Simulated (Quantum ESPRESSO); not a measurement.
## two Fe on Ti sites of TiO2, 2.96 Å apart: parallel and opposed starts

Does two Fe on Ti sites of TiO2, 2.96 Å apart prefer parallel or opposed moments?

Method: PBE; plane waves with GBRV 1.5 PBE potentials, no spin-orbit coupling, in Quantum ESPRESSO 7.5.

**1. The starting structure**

The cell holds 18 atoms: 2 Fe, 4 Ti and 12 O. Cell: a = 4.594 Å, b = 4.594 Å, c = 8.877 Å, α = 90.0°, β = 90.0°, γ = 90.0°. It derives from TiO2.

The lattice constants of the host were typed from memory of published values.

**2. Run 1, typed as ferro ++**

The signs are those of the starting moments on the seeded atoms, the atoms that are given a moment.

Contents of pw.in:

```
&CONTROL
  calculation = 'scf'
  prefix = 'pwscf'
  outdir = './tmp'
  pseudo_dir = './pseudo'
  disk_io = 'nowf'
/
&SYSTEM
  ibrav = 0
  celldm(1) = 8
  nat = 18
  ntyp = 3
  ecutwfc = 40
  ecutrho = 280
  nbnd = 101
  occupations = 'smearing'
  smearing = 'fd'
  degauss = 0.00367493
  nspin = 2
  starting_magnetization(1) = 0.2188
  starting_magnetization(2) = 0
  starting_magnetization(3) = 0
/
&ELECTRONS
  conv_thr = 3.6d-08
  electron_maxstep = 150
  mixing_beta = 0.3
/
ATOMIC_SPECIES
Fe     55.8450 fe_pbe_v1.5.uspp.F.UPF
Ti     47.8670 ti_pbe_v1.4.uspp.F.UPF
O      15.9990 o_pbe_v1.2.uspp.F.UPF
CELL_PARAMETERS alat
   1.0851752270663    0.0000000000000    0.0000000000000
   0.0000000000000    1.0851752270663    0.0000000000000
   0.0000000000000    0.0000000000000    2.0968873510379
ATOMIC_POSITIONS crystal
Fe      0.0000000000    0.0000000000    0.0000000000
Ti      0.5000000000    0.5000000000    0.1666666700
O       0.3050000000    0.3050000000    0.0000000000
O       0.6950000000    0.6950000000    0.0000000000
O       0.8050000000    0.1950000000    0.1666666700
O       0.1950000000    0.8050000000    0.1666666700
Fe      0.0000000000    0.0000000000    0.3333333300
Ti      0.5000000000    0.5000000000    0.5000000000
O       0.3050000000    0.3050000000    0.3333333300
O       0.6950000000    0.6950000000    0.3333333300
O       0.8050000000    0.1950000000    0.5000000000
O       0.1950000000    0.8050000000    0.5000000000
Ti      0.0000000000    0.0000000000    0.6666666700
Ti      0.5000000000    0.5000000000    0.8333333300
O       0.3050000000    0.3050000000    0.6666666700
O       0.6950000000    0.6950000000    0.6666666700
O       0.8050000000    0.1950000000    0.8333333300
O       0.1950000000    0.8050000000    0.8333333300
K_POINTS automatic
5 5 3 0 0 0
```

Command:

```console
$ OMP_NUM_THREADS=1 mpirun -n 4 pw.x -nk 4 -in pw.in > pw.out
```

Output:

```text
Program PWSCF v.7.5 starts

     Message from routine setup:
     using ibrav=0 with symmetry is DISCOURAGED, use correct ibrav instead

     K-points division:     npool     =       4
     Subspace diagonalization in iterative solution of the eigenvalue problem:

     G-vector sticks info
     --------------------
     sticks:   dense  smooth     PW     G-vecs:    dense   smooth      PW
     Sum        1685     965    277               100085    43231    6609

     Using Slab Decomposition

     bravais-lattice index     =            0
     lattice parameter (alat)  =       8.0000  a.u.
     unit-cell volume          =    1264.2845 (a.u.)^3
     number of atoms/cell      =           18
     number of atomic types    =            3
     number of electrons       =       152.00
     number of Kohn-Sham states=          101
     kinetic-energy cutoff     =      40.0000  Ry
     charge density cutoff     =     280.0000  Ry
     scf convergence threshold =      3.6E-08
     mixing beta               =       0.3000
     number of iterations used =            8  plain     mixing
     Exchange-correlation= SLA  PW   PBE  PBE
                           (   1   4   3   4   0   0   0)

     celldm(1)=   8.000000  celldm(2)=   0.000000  celldm(3)=   0.000000
     celldm(4)=   0.000000  celldm(5)=   0.000000  celldm(6)=   0.000000

     crystal axes: (cart. coord. in units of alat)
               a(1) = (   1.085175   0.000000   0.000000 )
               a(2) = (   0.000000   1.085175   0.000000 )
               a(3) = (   0.000000   0.000000   2.096887 )

     reciprocal axes: (cart. coord. in units 2 pi/alat)
               b(1) = (  0.921510  0.000000  0.000000 )
               b(2) = (  0.000000  0.921510  0.000000 )
               b(3) = (  0.000000  0.000000  0.476897 )

     PseudoPot. # 1 for Fe read from file:
     fe_pbe_v1.5.uspp.F.UPF
     Pseudo is Ultrasoft + core correction, Zval = 16.0
     Generated by new atomic code, or converted to UPF format
     Using radial grid of  861 points,  6 beta functions with:
                l(1) =   0
                l(2) =   0
                l(3) =   1
                l(4) =   1
                l(5) =   2
                l(6) =   2
     Q(r) pseudized with  8 coefficients,  rinner =    1.000   1.000   1.000
                                                       1.000   1.000

     PseudoPot. # 2 for Ti read from file:
     ti_pbe_v1.4.uspp.F.UPF
     Pseudo is Ultrasoft + core correction, Zval = 12.0
     Generated by new atomic code, or converted to UPF format
     Using radial grid of  851 points,  6 beta functions with:
                l(1) =   0
                l(2) =   0
                l(3) =   1
                l(4) =   1
                l(5) =   2
                l(6) =   2
     Q(r) pseudized with  6 coefficients,  rinner =    1.000   1.000   1.000
                                                       1.000   1.000

     PseudoPot. # 3 for O  read from file:
     o_pbe_v1.2.uspp.F.UPF
     Pseudo is Ultrasoft + core correction, Zval =  6.0
     Generated by new atomic code, or converted to UPF format
     Using radial grid of  737 points,  5 beta functions with:
                l(1) =   0
                l(2) =   0
                l(3) =   1
                l(4) =   1
                l(5) =   2
     Q(r) pseudized with  8 coefficients,  rinner =    0.900   0.900   0.900
                                                       0.900   0.900

     atomic species   valence    mass     pseudopotential
     Fe               16.00    55.84500     Fe( 1.00)
     Ti               12.00    47.86700     Ti( 1.00)
     O                 6.00    15.99900     O ( 1.00)

     Starting magnetic structure
     atomic species   magnetization
     Fe              0.219
     Ti              0.000
     O               0.000

      8 Sym. Ops., with inversion, found ( 4 have fractional translation)

   Cartesian axes

     site n.     atom                  positions (alat units)
         1        Fe     tau(   1) = (   0.0000000   0.0000000   0.0000000  )
         2        Ti     tau(   2) = (   0.5425876   0.5425876   0.3494812  )
         3        O      tau(   3) = (   0.3309784   0.3309784   0.0000000  )
         4        O      tau(   4) = (   0.7541968   0.7541968   0.0000000  )
         5        O      tau(   5) = (   0.8735661   0.2116092   0.3494812  )
         6        O      tau(   6) = (   0.2116092   0.8735661   0.3494812  )
         7        Fe     tau(   7) = (   0.0000000   0.0000000   0.6989624  )
         8        Ti     tau(   8) = (   0.5425876   0.5425876   1.0484437  )
         9        O      tau(   9) = (   0.3309784   0.3309784   0.6989624  )
        10        O      tau(  10) = (   0.7541968   0.7541968   0.6989624  )
        11        O      tau(  11) = (   0.8735661   0.2116092   1.0484437  )
        12        O      tau(  12) = (   0.2116092   0.8735661   1.0484437  )
        13        Ti     tau(  13) = (   0.0000000   0.0000000   1.3979249  )
        14        Ti     tau(  14) = (   0.5425876   0.5425876   1.7474061  )
        15        O      tau(  15) = (   0.3309784   0.3309784   1.3979249  )
        16        O      tau(  16) = (   0.7541968   0.7541968   1.3979249  )
        17        O      tau(  17) = (   0.8735661   0.2116092   1.7474061  )
        18        O      tau(  18) = (   0.2116092   0.8735661   1.7474061  )

     number of k points=    18  Fermi-Dirac smearing, width (Ry)=  0.0037
                       cart. coord. in units 2pi/alat
        k(    1) = (   0.0000000   0.0000000   0.0000000), wk =   0.0133333
        k(    2) = (   0.0000000   0.0000000   0.1589658), wk =   0.0266667
        k(    3) = (   0.0000000   0.1843020   0.0000000), wk =   0.0533333
        k(    4) = (   0.0000000   0.1843020   0.1589658), wk =   0.1066667
        k(    5) = (   0.0000000   0.3686041   0.0000000), wk =   0.0533333
        [... 13 further k-points ...]

     Dense  grid:   100085 G-vectors     FFT dimensions: (  48,  48,  90)

     Smooth grid:    43231 G-vectors     FFT dimensions: (  36,  36,  72)

     Check: negative core charge=   -0.000018
     Generating pointlists ...
     new r_m :   0.1898 (alat units)  1.5183 (a.u.) for type    1
     new r_m :   0.1898 (alat units)  1.5183 (a.u.) for type    2
     new r_m :   0.1898 (alat units)  1.5183 (a.u.) for type    3

     Initial potential from superposition of free atoms

     starting charge     145.9998, renormalised to     152.0000

     negative rho (up, down):  2.874E-03 2.874E-03
     Starting wfcs are  114 randomized atomic wfcs

     Self-consistent Calculation

     iteration #  1     ecut=    40.00 Ry     beta= 0.30
     Davidson diagonalization with overlap
     ethr =  1.00E-02,  avg # of iterations =  2.0

     negative rho (up, down):  2.875E-03 2.894E-03

     total energy              =   -1362.79604107 Ry
     estimated scf accuracy    <      11.35659343 Ry

     total magnetization       =     6.14 Bohr mag/cell
     absolute magnetization    =     6.66 Bohr mag/cell

     iteration #  2     ecut=    40.00 Ry     beta= 0.30
     Davidson diagonalization with overlap
     ethr =  7.47E-03,  avg # of iterations =  2.9

     negative rho (up, down):  2.892E-03 2.906E-03

     total energy              =   -1361.50349655 Ry
     estimated scf accuracy    <      68.15005322 Ry

     total magnetization       =     0.74 Bohr mag/cell
     absolute magnetization    =     1.04 Bohr mag/cell

     iteration #  3     ecut=    40.00 Ry     beta= 0.30
     Davidson diagonalization with overlap
     ethr =  7.47E-03,  avg # of iterations =  2.0

     negative rho (up, down):  2.844E-03 2.848E-03

     total energy              =   -1365.67018959 Ry
     estimated scf accuracy    <      12.11629424 Ry

     total magnetization       =     2.88 Bohr mag/cell
     absolute magnetization    =     5.01 Bohr mag/cell

     [... further iterations left out ...]

     iteration # 21     ecut=    40.00 Ry     beta= 0.30
     Davidson diagonalization with overlap
     ethr =  4.46E-10,  avg # of iterations =  2.0

     negative rho (up, down):  2.701E-03 2.791E-03

     total energy              =   -1366.64636713 Ry
     estimated scf accuracy    <       0.00000031 Ry

     total magnetization       =     6.50 Bohr mag/cell
     absolute magnetization    =     6.82 Bohr mag/cell

     iteration # 22     ecut=    40.00 Ry     beta= 0.30
     Davidson diagonalization with overlap
     ethr =  2.04E-10,  avg # of iterations =  2.2

     negative rho (up, down):  2.700E-03 2.791E-03

     total energy              =   -1366.64636766 Ry
     estimated scf accuracy    <       0.00000017 Ry

     total magnetization       =     6.50 Bohr mag/cell
     absolute magnetization    =     6.83 Bohr mag/cell

     iteration # 23     ecut=    40.00 Ry     beta= 0.30
     Davidson diagonalization with overlap
     ethr =  1.11E-10,  avg # of iterations =  1.8

     negative rho (up, down):  2.700E-03 2.791E-03

     total energy              =   -1366.64636772 Ry
     estimated scf accuracy    <       0.00000006 Ry

     total magnetization       =     6.50 Bohr mag/cell
     absolute magnetization    =     6.83 Bohr mag/cell

     iteration # 24     ecut=    40.00 Ry     beta= 0.30
     Davidson diagonalization with overlap
     ethr =  3.91E-11,  avg # of iterations =  2.0

     negative rho (up, down):  2.700E-03 2.791E-03

     Magnetic moment per site  (integrated on atomic sphere of radius R)
     atom   1 (R=0.190)  charge= 12.9100  magn=  2.6072
     atom   2 (R=0.190)  charge=  8.4968  magn=  0.0570
     atom   3 (R=0.190)  charge=  5.3756  magn=  0.0392
     atom   4 (R=0.190)  charge=  5.3756  magn=  0.0392
     atom   5 (R=0.190)  charge=  5.3231  magn=  0.0780
     atom   6 (R=0.190)  charge=  5.3231  magn=  0.0780
     atom   7 (R=0.190)  charge= 12.9100  magn=  2.6072
     atom   8 (R=0.190)  charge=  8.4901  magn=  0.0270
     atom   9 (R=0.190)  charge=  5.3756  magn=  0.0392
     atom  10 (R=0.190)  charge=  5.3756  magn=  0.0392
     atom  11 (R=0.190)  charge=  5.3756  magn=  0.0532
     atom  12 (R=0.190)  charge=  5.3756  magn=  0.0532
     atom  13 (R=0.190)  charge=  8.4835  magn=  0.0151
     atom  14 (R=0.190)  charge=  8.4901  magn=  0.0270
     atom  15 (R=0.190)  charge=  5.4195  magn=  0.0095
     atom  16 (R=0.190)  charge=  5.4195  magn=  0.0095
     atom  17 (R=0.190)  charge=  5.3756  magn=  0.0532
     atom  18 (R=0.190)  charge=  5.3756  magn=  0.0532

     End of self-consistent calculation

     [... lines left out ...]
     the Fermi energy is     9.3994 ev

!    total energy              =   -1366.64636782 Ry
     estimated scf accuracy    <       0.00000002 Ry
     smearing contrib. (-TS)   =      -0.00527144 Ry
     internal energy E=F+TS    =   -1366.64109638 Ry

     The total energy is F=E-TS. E is the sum of the following terms:
     one-electron contribution =    -629.04688630 Ry
     hartree contribution      =     386.54499439 Ry
     xc contribution           =    -217.53264570 Ry
     ewald contribution        =    -906.60655878 Ry

     total magnetization       =     6.51 Bohr mag/cell
     absolute magnetization    =     6.83 Bohr mag/cell

     convergence has been achieved in  24 iterations

=------------------------------------------------------------------------------=
   JOB DONE.
=------------------------------------------------------------------------------=
```

Wall time 4.4 min (4 MPI ranks of Intel Xeon at 2.70GHz, shared host); peak memory 1.2 GiB.

Spin moment in the atom's sphere by atom:

```tsv
atom	spin moment in the atom's sphere (μB)
Fe1	2.61
Ti2	0.06
O3	0.04
O4	0.04
O5	0.08
O6	0.08
Fe7	2.61
Ti8	0.03
O9	0.04
O10	0.04
O11	0.05
O12	0.05
Ti13	0.02
Ti14	0.03
O15	0.01
O16	0.01
O17	0.05
O18	0.05
```

Read from the output:

```
smearing term TS       : 0.07172 eV
magnetization          : 6.507 μB
absolute magnetization : 6.834 μB
final state            : ferromagnetic
```

Spin density in the ac plane at fractional y = 0.000, with atoms of Fe and Ti within 0.2 Å of it.

Ten even steps from '_' (0.0 e/Å³) to '@' (5.9 e/Å³), each cell a mean:
```
**--____________________..==
..__________________________
____________________________
____________________________
____________________________
____________________________
____________________________
____________________________
____________________________
____________________________
____________________________
____________________________
____________________________
____________________________
--..______________________::
@@==____________________..##
**--____________________..==
..__________________________
____________________________
____________________________
____________________________
____________________________
--..______________________::
@@==____________________..##
```
Columns run along a (4.6 Å), rows up along c (8.9 Å). Atoms in or near the plane, at fractional coordinates: Fe at (0.00, 0.00), Fe at (0.00, 0.33), Ti at (0.00, 0.67).

Valence density in the ac plane at fractional y = 0.000, with atoms of Fe and Ti within 0.2 Å of it. It is the smooth field of the valence electrons, not physical close to the nuclei.

Ten steps, logarithmic in the rise over the least value, from '0' (0 e/Å³) to '9' (22 e/Å³), each cell a mean:
```
98410000000259
54210000000135
22211000001122
11221000001221
11221000001221
33210000001123
76310000000146
67410000000267
77410000000257
54210000001135
22211000001122
11221000001221
11221000001221
32210000001123
86310000000147
98410000000269
98410000000259
54210000001135
22211000001122
11221000001221
11221000001221
32210000001123
86310000000147
98410000000269
```
Columns run along a (4.6 Å), rows up along c (8.9 Å). Atoms in or near the plane, at fractional coordinates: Fe at (0.00, 0.00), Fe at (0.00, 0.33), Ti at (0.00, 0.67).

(Part 1 of 2 ends here.)

[Logs and program files are shortened in this print: banners, set-up blocks, solver, clock and traceback lines can be left out without a mark of their own.]

[Logs are printed without paths, hosts, clocks, repeated set-up lines and the standing remarks that a program may print on its own settings, such as how far it seeks lower states.]

[Hosts, paths, dates, database ids (printed as entryN), source tags and the programs' standing remarks are cut or masked in the printed files.]

[Where a cell is said to come from a database of computed structures, the database is the Materials Project.]
